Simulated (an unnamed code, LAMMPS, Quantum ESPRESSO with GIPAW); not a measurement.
# B14MgO22: from melt to NMR spectrum, part 3 of 3

LAMMPS, the unnamed code and Quantum ESPRESSO with GIPAW; PBE.

So far. Step 3 (Electric field gradients): Valence density in the ab plane at fractional z = 0.342, with atoms of B and Mg and O within 0.2 Å of it. It is the smooth field of the valence electrons, not physical close to the nuclei.

## (5) Shieldings

Level of this step: DFT, PBE, plane-wave PAW (pslibrary 1.0.0 recipes), scalar-relativistic, GIPAW shieldings (Quantum ESPRESSO with GIPAW).

A weak, long-wave magnetic field induces currents, and the field that they make at each nucleus is its shielding.

nmr.in

```
&inputgipaw
  job = 'nmr'
  prefix = 'x'
  tmp_dir = './tmp/'
  restart_mode = 'from_scratch'
  verbosity = 'low'
  q_gipaw = 0.01
  spline_ps = .true.
  conv_threshold = 1.0d-12
  use_nmr_macroscopic_shape = .false.
  pawproj(1) = .true.
  pawproj(2) = .true.
  pawproj(3) = .true.
/
```

Started as:

```console
mpirun -np 8 gipaw.x -in nmr.in > nmr.out
```

What it wrote:

```text
[banner, memory and clock lines left out]
[a note of our patched build left out]

     Parallelizing q-star over 1 images

     IMPORTANT: XC functional enforced from input :
     Exchange-correlation= PBE
                           (   1   4   3   4   0   0   0)
     Any further DFT definition will be discarded
     Please, verify this is what you really want

     Check: negative core charge=   -0.000004

     negative rho (up, down):  7.145E-04 0.000E+00
[...]
alpha_pv=    146.8509 eV

     spline_ps is .false., expect some extrapolation errors

     q-space interpolation up to    72.00 Rydberg

     GIPAW job: nmr
     NMR macroscopic correction: no
[...]
Computing the magnetic susceptibility     isolve=0    ethr=  0.1000E-11
     Starting from scratch
     k-point #    1 of     4      pool #  1
[...]
End of magnetic susceptibility calculation

     f-sum rule (1st term):
          -168.8846         -0.0085          0.0030
            -0.0091       -168.9042         -0.0011
             0.0048         -0.0013       -168.8394

     f-sum rule (2nd term):
            -3.6644          0.0089         -0.0053
             0.0093         -3.6693          0.0014
            -0.0056          0.0016         -3.7350

     f-sum rule (should be  -172.5657):
          -172.5490          0.0003         -0.0023
             0.0001       -172.5736          0.0003
            -0.0008          0.0003       -172.5744

[... susceptibilities left out ...]
     Contributions to the NMR chemical shifts: -------------------------------

     Macroscopic shape contribution in ppm:                    0.00
             0.0000          0.0000          0.0000
             0.0000          0.0000          0.0000
             0.0000          0.0000          0.0000

     Core contribution in ppm:

     Atom  1  B   pos: (  0.648642  0.901433  1.119188)  core sigma:         165.26
     Atom  2  B   pos: (  0.719584  0.355611  0.368333)  core sigma:         165.26
     Atom  3  B   pos: (  0.030041  0.420572  0.852231)  core sigma:         165.26
     Atom  4  B   pos: (  0.158346  0.989246  0.902146)  core sigma:         165.26
     Atom  5  B   pos: (  0.407119  0.143853  0.312872)  core sigma:         165.26
[...]
Atom 14  B   pos: (  0.505391  0.573617  1.084188)  core sigma:         165.26
     Atom 15  Mg  pos: (  0.140066  0.550843  0.451758)  core sigma:         412.82
     Atom 16  O   pos: (  0.112406  0.956114  1.096133)  core sigma:         271.07
     Atom 17  O   pos: (  0.919929  0.323245  0.355257)  core sigma:         271.07
     Atom 18  O   pos: (  0.327578  1.087564  0.856217)  core sigma:         271.07
     Atom 19  O   pos: (  0.145806  0.615149  0.122248)  core sigma:         271.07
     Atom 20  O   pos: (  0.840802  0.770464  0.028663)  core sigma:         271.07
[...]
Atom 37  O   pos: (  0.158015  0.475170  0.721952)  core sigma:         271.07

     Bare contribution in ppm:

     Atom  1  B   pos: (  0.648642  0.901433  1.119188)  bare sigma:         -53.45
[...]
Atom  2  B   pos: (  0.719584  0.355611  0.368333)  bare sigma:         -51.50
[...]
Atom  3  B   pos: (  0.030041  0.420572  0.852231)  bare sigma:         -53.09
[...]
Atom  4  B   pos: (  0.158346  0.989246  0.902146)  bare sigma:         -50.02
[...]
Atom  5  B   pos: (  0.407119  0.143853  0.312872)  bare sigma:         -52.53
[...]
Atom 14  B   pos: (  0.505391  0.573617  1.084188)  bare sigma:         -53.14
[...]
Atom 15  Mg  pos: (  0.140066  0.550843  0.451758)  bare sigma:          97.24
[...]
Atom 16  O   pos: (  0.112406  0.956114  1.096133)  bare sigma:          41.39
[...]
Atom 17  O   pos: (  0.919929  0.323245  0.355257)  bare sigma:          43.13
[...]
Atom 13  B   pos: (  0.723506  0.727685  0.431491)  Total sigma:          77.10
[...]
B      13    anisotropy:     17.75    eta:    0.4371
[...]
Atom 14  B   pos: (  0.505391  0.573617  1.084188)  Total sigma:          73.74
[...]
B      14    anisotropy:    -10.05    eta:    0.4074
[...]
Atom 15  Mg  pos: (  0.140066  0.550843  0.451758)  Total sigma:         570.41
[...]
Mg     15    anisotropy:     37.50    eta:    0.4913
[...]
Atom 16  O   pos: (  0.112406  0.956114  1.096133)  Total sigma:         150.74
[...]
O      16    anisotropy:   -117.81    eta:    0.6320
[...]
Atom 17  O   pos: (  0.919929  0.323245  0.355257)  Total sigma:         158.22
[...]
O      17    anisotropy:   -142.83    eta:    0.5144
[...]
Atom 18  O   pos: (  0.327578  1.087564  0.856217)  Total sigma:         171.21
[...]
O      18    anisotropy:    -88.50    eta:    0.8422
[...]
Atom 19  O   pos: (  0.145806  0.615149  0.122248)  Total sigma:         155.93
[...]
O      19    anisotropy:   -116.91    eta:    0.2821
[...]
Atom 20  O   pos: (  0.840802  0.770464  0.028663)  Total sigma:         145.84
[...]
O      20    anisotropy:   -153.52    eta:    0.7451
[...]
Atom 21  O   pos: (  0.002252  1.118891  0.471274)  Total sigma:         165.14
[...]
O      21    anisotropy:   -139.65    eta:    0.9297
[...]
Atom 22  O   pos: (  0.654241  0.498889  0.977959)  Total sigma:         148.76
[...]
O      22    anisotropy:    132.25    eta:    0.8677
[...]
Atom 23  O   pos: (  0.037513  0.470835  1.052905)  Total sigma:         121.17
[...]
O      23    anisotropy:   -121.80    eta:    0.9412
[...]
Atom 24  O   pos: (  0.630332  1.087250  1.052097)  Total sigma:         157.15
[...]
O      24    anisotropy:    159.08    eta:    0.9425
[...]
Atom 25  O   pos: (  0.592772  0.876611  0.438476)  Total sigma:         157.48
[...]
O      25    anisotropy:   -130.18    eta:    0.6579
[...]
Atom 26  O   pos: (  0.034099  0.927443  0.762169)  Total sigma:         151.84
[...]
O      26    anisotropy:   -111.62    eta:    0.6580
[...]
Atom 27  O   pos: (  0.525925  0.220515  0.814784)  Total sigma:         144.68
[...]
O      27    anisotropy:    -91.07    eta:    0.8875
[...]
Atom 28  O   pos: (  0.240886  0.250741  0.364956)  Total sigma:         139.37
[...]
O      28    anisotropy:   -116.49    eta:    0.8957
[...]
Atom 29  O   pos: (  0.372237  1.103110  0.308102)  Total sigma:         154.62
[...]
O      29    anisotropy:   -160.63    eta:    0.9590
[...]
Atom 30  O   pos: (  0.523162  0.705662 -0.082882)  Total sigma:         139.40
[...]
O      30    anisotropy:     96.02    eta:    0.3657
[...]
Atom 31  O   pos: (  0.594814  0.204759  0.336459)  Total sigma:         160.45
[...]
O      31    anisotropy:   -169.56    eta:    0.8503
[...]
Atom 32  O   pos: (  0.860469  0.306630  0.780886)  Total sigma:         141.56
[...]
O      32    anisotropy:    116.44    eta:    0.8725
[...]
Atom 33  O   pos: (  0.362441  0.461906  1.170088)  Total sigma:         153.42
[...]
O      33    anisotropy:   -147.59    eta:    0.6851
[...]
Atom 34  O   pos: (  0.918882  0.760270  0.452121)  Total sigma:         163.49
[...]
O      34    anisotropy:   -123.79    eta:    0.3077
[...]
Atom 35  O   pos: (  0.649106  0.540298  0.399400)  Total sigma:         160.81
[...]
O      35    anisotropy:   -151.02    eta:    0.8166
[...]
Atom 36  O   pos: (  0.245997  0.838282  0.489266)  Total sigma:         157.65
[...]
O      36    anisotropy:   -121.96    eta:    0.6721
[...]
Atom 37  O   pos: (  0.158015  0.475170  0.721952)  Total sigma:         147.99
[...]
O      37    anisotropy:    177.00    eta:    0.9809
[...]
```

This build of gipaw.x prints that it isn't audited and that its numbers are no references by themselves.

The f-sum rule, a check on cutoff and mesh, is missed by at most 0.017 electrons on its diagonal, or 4.5e-4 an atom.

## (6) Sites, surroundings and shifts

A spectrum shows classes of sites and no single atoms, so each atom is labelled by its neighbours.

Reference lines, from the same functional and files: 11B: δ = (94.1 − σ) / 0.982, zero at BF3·OEt2, fitted to 4 measured sites in BN, Ca(BH4)2, CaB2Si2O8 and Na2Al2B2O7, with a scatter of 0.19 ppm (standard error over the points kept); 17O: δ = (263.5 − σ) / 1.182, zero at liquid water, fitted to 7 measured sites in Al2O3, Li2SO4·H2O, MgO, Na2Si2O5 and SiO2, with a scatter of 5.0 ppm (standard error over the points kept). Those crystals were relaxed in atoms and cell by the unnamed code on the PAW set used for this model (soft_1). The σ that goes into the lines is σ_iso plus the shape term of a spherical sample, 7.0 ppm here. No line is used for 25Mg: fewer than four measured compounds were at hand. NaBH4 (an ordered model of a disordered phase, 8 ppm off the line) was left out of the boron fit. Of the shifts, some of 17O (fitted from -8 to 109 ppm) lie beyond the fitted range, where the error can exceed the scatter.

The shieldings hold no macroscopic shape term. Neighbours count within bond cut-offs, each next neighbour once, also across a shared edge; Qn counts bridges to any network cation, and angles are those at anions between two network cations; modifiers count anions within a fixed reach (Li 2.6, Na and Ca 3.0, Sr 3.2, Ba 3.4, K 3.45 Å to O), and bonds to H stay out of an anion's mean; (×n) marks like atoms. Qn is a tetrahedron with n bridging anions; a number in brackets is a coordination number. C_Q is for 11B, 17O and 25Mg.

| atom | surroundings | further | mean bond (Å) | bridge angle (°) | σ_iso (ppm) | span (ppm) | δ_iso (ppm) | C_Q (MHz) | η_Q |
| --- | --- | --- | --- | --- | --- | --- | --- | --- | --- |
| B1 | B[3] | next 3 B | 1.371 | 132 | 73.6 | 15.0 | 13.7 | 2.52 | 0.14 |
| B2 | B[3] | next 3 B | 1.375 | 141 | 76.9 | 10.2 | 10.4 | 2.37 | 0.09 |
| B3 | B[3] | next 2 B | 1.383 | 130 | 73.4 | 73.2 | 13.9 | 2.21 | 0.76 |
| B4 | B[3] | next 3 B | 1.371 | 139 | 78.5 | 22.5 | 8.8 | 2.09 | 0.38 |
| B5 | B[3] | next 3 B | 1.375 | 132 | 75.1 | 9.9 | 12.2 | 2.65 | 0.12 |
| B6 | B[3] | next 3 B | 1.371 | 133 | 75.0 | 18.3 | 12.3 | 2.62 | 0.13 |
| B7 | B[4] | next 4 B | 1.493 | 136 | 88.1 | 11.1 | -1.1 | -0.65 | 0.49 |
| B8 | B[3] | next 3 B | 1.370 | 129 | 72.2 | 18.7 | 15.2 | 2.54 | 0.24 |
| B9 | B[3] | next 3 B | 1.385 | 130 | 74.2 | 23.5 | 13.1 | 2.66 | 0.12 |
| B10 | B[3] | next 3 B | 1.380 | 121 | 70.4 | 18.0 | 17.0 | 2.73 | 0.22 |
| B11 | B[3] | next 3 B | 1.372 | 135 | 75.2 | 10.3 | 12.1 | 2.37 | 0.19 |
| B12 | B[3] | next 3 B | 1.395 | 136 | 75.8 | 47.1 | 11.5 | 2.18 | 0.34 |
| B13 | B[3] | next 3 B | 1.374 | 141 | 77.1 | 20.3 | 10.2 | 2.24 | 0.22 |
| B14 | B[3] | next 3 B | 1.369 | 127 | 73.7 | 11.4 | 13.6 | 2.52 | 0.10 |
| Mg15 | Mg[6] | - | 2.151 | - | 570.4 | 43.6 | - | 9.92 | 0.94 |
| O16 | bridging B-O-B | - | 1.369 | 141 | 150.7 | 142.6 | 89.5 | -7.01 | 0.75 |
| O17 | bridging B-O-B | near 1 Mg | 1.406 | 138 | 158.2 | 167.3 | 83.1 | -6.32 | 0.16 |
| O18 | bridging B-O-B | - | 1.374 | 144 | 171.2 | 113.3 | 72.2 | -6.93 | 0.44 |
| O19 | bridging B-O-B | near 1 Mg | 1.428 | 110 | 155.9 | 127.9 | 85.1 | 6.95 | 0.63 |
| O20 | bridging B-O-B | - | 1.373 | 138 | 145.8 | 191.6 | 93.6 | -6.63 | 0.82 |
| O21 | bridging B-O-B | - | 1.397 | 148 | 165.1 | 182.9 | 77.3 | -7.45 | 0.55 |
| O22 | bridging B-O-B | - | 1.365 | 136 | 148.8 | 170.5 | 91.2 | -6.30 | 0.61 |
| O23 | bridging B-O-B | - | 1.379 | 136 | 121.2 | 160.0 | 114.5 | -6.08 | 0.67 |
| O24 | bridging B-O-B | - | 1.375 | 131 | 157.2 | 209.1 | 84.1 | -6.03 | 0.66 |
| O25 | bridging B-O-B | - | 1.363 | 147 | 157.5 | 158.7 | 83.8 | -6.88 | 0.71 |
| O26 | bridging B-O-B | - | 1.393 | 132 | 151.8 | 136.1 | 88.6 | -6.50 | 0.17 |
| O27 | bridging B-O-B | - | 1.367 | 128 | 144.7 | 118.0 | 94.6 | -6.02 | 0.36 |
| O28 | bridging B-O-B | near 1 Mg | 1.420 | 123 | 139.4 | 151.3 | 99.1 | -5.41 | 0.13 |
| O29 | bridging B-O-B | - | 1.372 | 124 | 154.6 | 212.0 | 86.2 | 8.24 | 0.56 |
| O30 | bridging B-O-B | - | 1.372 | 128 | 139.4 | 107.7 | 99.1 | -6.03 | 0.10 |
| O31 | bridging B-O-B | - | 1.361 | 148 | 160.5 | 217.6 | 81.3 | -7.06 | 0.81 |
| O32 | bridging B-O-B | - | 1.391 | 124 | 141.6 | 150.3 | 97.3 | -5.51 | 0.39 |
| O33 | bridging B-O-B | - | 1.380 | 118 | 153.4 | 181.3 | 87.2 | 6.34 | 0.87 |
| O34 | bridging B-O-B | near 1 Mg | 1.444 | 137 | 163.5 | 136.5 | 78.7 | -6.20 | 0.28 |
| O35 | bridging B-O-B | - | 1.385 | 138 | 160.8 | 192.1 | 81.0 | -6.43 | 0.58 |
| O36 | bridging B-O-B | near 1 Mg | 1.454 | 128 | 157.6 | 149.3 | 83.6 | -5.65 | 0.85 |
| O37 | non-bridging B-O | near 1 Mg | 1.306 | - | 148.0 | 234.9 | 91.8 | 4.20 | 0.54 |

Gathered by surroundings (P_Q = |C_Q| (1 + η²/3)^½):

| nucleus | surroundings | atoms | scale | mean (ppm) | range (ppm) | mean P_Q (MHz) |
| --- | --- | --- | --- | --- | --- | --- |
| 11B | B[3] | 13 | δ_iso | 12.6 | 8.8 to 17.0 | 2.47 |
| 11B | B[4] | 1 | δ_iso | -1.1 | - | 0.67 |
| 17O | non-bridging B-O | 1 | δ_iso | 91.8 | - | 4.40 |
| 17O | bridging B-O-B | 21 | δ_iso | 88.1 | 72.2 to 114.5 | 6.83 |
| 25Mg | Mg[6] | 1 | σ_iso | 570.4 | - | 11.30 |

Simulated spectrum: 11B fast MAS, 11.7 T (159.9 MHz), central transition to second order, lines broadened by 1.2 ppm; rigid lattice, with dipolar and J couplings and satellite transitions left out.

δ (ppm), intensity and a bar:
```
     21.0       0.00 
     20.1       0.00 
     19.2       0.00 
     18.3       0.00 
     17.4       0.00 
     16.5       0.01 
     15.6       0.03 #
     14.7       0.07 ##
     13.8       0.14 ####
     12.9       0.21 ######
     12.0       0.32 ##########
     11.1       0.53 ################
     10.2       0.74 ######################
      9.3       0.88 ###########################
      8.3       0.98 ##############################
      7.9       1.00 ##############################
      7.4       0.99 ##############################
      6.5       0.94 ############################
      5.6       0.90 ###########################
      4.7       0.88 ##########################
      3.8       0.80 ########################
      2.9       0.70 #####################
      2.0       0.55 ################
      1.1       0.29 #########
      0.2       0.16 #####
     -0.7       0.27 ########
     -1.5       0.56 #################
     -1.6       0.55 ################
     -2.5       0.16 #####
     -3.4       0.04 #
     -4.3       0.02 #
     -5.2       0.01 
     -6.1       0.00 
     -7.0       0.00 
     -7.9       0.00 
     -8.8       0.00 
     -9.7       0.00 
    -10.6       0.00
```

Well-separated maxima, weaker and overlapping ones left out (ppm: height): 7.9: 1.00, -1.5: 0.56.

Simulated spectrum: 17O fast MAS, 7.05 T (40.7 MHz), central transition to second order, lines broadened by 8 ppm; rigid lattice, with dipolar and J couplings and satellite transitions left out.

δ (ppm), intensity and a bar:
```
      168       0.00 
      145       0.00 
      123       0.00 
      100       0.03 #
       78       0.27 ########
       55       0.64 ###################
       33       0.84 #########################
       10       0.93 ############################
        3       0.93 ############################
      -12       0.84 #########################
      -35       0.87 ##########################
      -58       1.00 ##############################
      -60       1.00 ##############################
      -80       0.93 ############################
     -103       0.93 ############################
     -125       0.81 ########################
     -148       0.64 ###################
     -170       0.52 ################
     -193       0.34 ##########
     -216       0.28 ########
     -238       0.22 #######
     -261       0.20 ######
     -283       0.13 ####
     -306       0.10 ###
     -328       0.07 ##
     -351       0.05 ##
     -374       0.04 #
     -396       0.02 #
     -419       0.02 
     -441       0.01 
     -464       0.00 
     -486       0.00 
     -509       0.00 
     -532       0.00 
     -554       0.00 
     -577       0.00 
     -599       0.00 
     -620       0.00
```

Well-separated maxima, weaker and overlapping ones left out (ppm: height): 3: 0.93, -60: 1.00.

## (7) What came out

```json
{
 "non-bridging anions per network cation": "0.07",
 "share of four-coordinate boron": "1 of 14",
 "11B, B with 3 neighbours": "13 atoms, mean δ_iso 12.6 ppm, mean P_Q 2.47 MHz",
 "11B, B with 4 neighbours": "1 atom, mean δ_iso -1.1 ppm, mean P_Q 0.67 MHz",
 "17O, non-bridging B-O": "1 atom, mean δ_iso 91.8 ppm, mean P_Q 4.40 MHz",
 "17O, bridging B-O-B": "21 atoms, mean δ_iso 88.1 ppm, mean P_Q 6.83 MHz",
 "25Mg, Mg with 6 neighbours": "1 atom, mean σ_iso 570.4 ppm, mean P_Q 11.30 MHz"
}
```

In words: The 37 atoms fall into 5 classes of surroundings; 11B covers δ_iso -1.1 to 17.0 ppm over B[3] and B[4]. Higher coordination shields B: the mean shift drops by 14 ppm for each further neighbour, judged on single atoms in some classes. Planar BO3 has the far larger coupling (P_Q 2.5 against 0.7 MHz), which broadens its line and pulls it towards the narrow BO4 line, the more so the weaker the magnet. Non-bridging oxygens have smaller couplings than bridging ones (mean P_Q 4.4 against 6.8 MHz), as their bonds to the modifiers are more ionic. Over the 13 sites of class B[3], δ_iso falls with the mean bridging angle, by 0.36 ppm for each degree (correlation -0.92). The cell shrank by 0.5 % in volume. A cell this small, quenched at 20 K/ps, samples local units but gives no reliable shares of them. Strain and the lack of motion tend to raise the couplings of tetrahedral and modifier sites above measured ones. In tests on four oxide crystals this set-up gave field gradients 4 to 9 % above those of a second PAW code at oxygen, and 6 % below at Al in corundum. The k mesh (2×2×2, shifted) is coarse and was not converged for this cell.

[Banner, clock, file and message-heading lines were taken out of the pw.x and gipaw.x logs.]

[Logs are printed without paths, hosts, clocks, repeated set-up lines and the standing remarks that a program may print on its own settings, such as how far it seeks lower states.]

[Hosts, paths, dates, database ids (printed as entryN), source tags and the programs' standing remarks are cut or masked in the printed files.]

[Where a shifted k mesh is named, it is that of the shielding runs; field gradients and relaxations by the unnamed code can have run on the unshifted mesh.]

[This study's Quantum ESPRESSO runs used a patched development version (8.0dev).]
